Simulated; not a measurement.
# Calculated records

```xyz
2
Lattice="2.603 0.000 0.000 0.000 2.603 0.000 0.000 0.000 27.720" Properties=species:S:1:pos:R:3 subject="Pd-Pt stack of (100) layers: electron–phonon coupling and resistivity" method="DFT PBEsol, scalar-relativistic, plane waves, PAW" program="unnamed code" settings_of_one_run="cutoff 420 eV, 9×9×1 k-mesh, Methfessel-Paxton occupations, smearing width 0.2 eV, 12×12×1 scattering mesh, 3×3×1 q-mesh" cost="8 runs, 10 min in all on 4 threads of Arm Neoverse V1, shared host (the runs of this entry)" notes="In doubt: the program doubts the meshes or the phonons of the coupling sums (in some of the runs), which bears on λ, Tc and transport values. Values taken over the cell’s volume include its vacuum. The program’s warnings: eigensolver not converged and vibrations at or below zero. The resistivity is not converged: the component that moves most changes by 11 % between the two finest meshes at 300 K. No spin–orbit coupling, which matters for Pt. The structure is a hand-built model. A finer rung stopped at an imaginary mode of its scattering step, so the stability of the lattice, and with it these numbers, is not settled. In the run quoted no mode is imaginary at the wavevectors of the 3×3×1 mesh; another run of the session found or stopped at an imaginary mode. In the plain interpolation 0.15 % of the modes are imaginary. Only scattering by harmonic phonons counts; impurities, grain boundaries and thermal expansion are left out. The structure was built by hand as an ordered model, and its stability against other phases was not tested." run="PBEsol, q 3×3×1, k 9×9×1, scattering 12×12×1" coupling_constant_lambda="0.511" log_mean_phonon_energy_omega_log="9.84 meV" states_at_the_fermi_level="1.71 states/eV/spin/cell" sheet_resistance_at_300_k="212 Ω per square" change_between_its_two_finest_scattering_meshes="λ 15 %, resistivity at 300 K 11 %" time_of_that_run="2.1 min"
Pd    0.000    0.000    5.464
Pt    1.301    1.301    7.496
```

[Logs are printed without paths, hosts, clocks, repeated set-up lines and the standing remarks that a program may print on its own settings, such as how far it seeks lower states.]

[Hosts, paths, dates, database ids (printed as entryN), source tags and the programs' standing remarks are cut or masked in the printed files.]
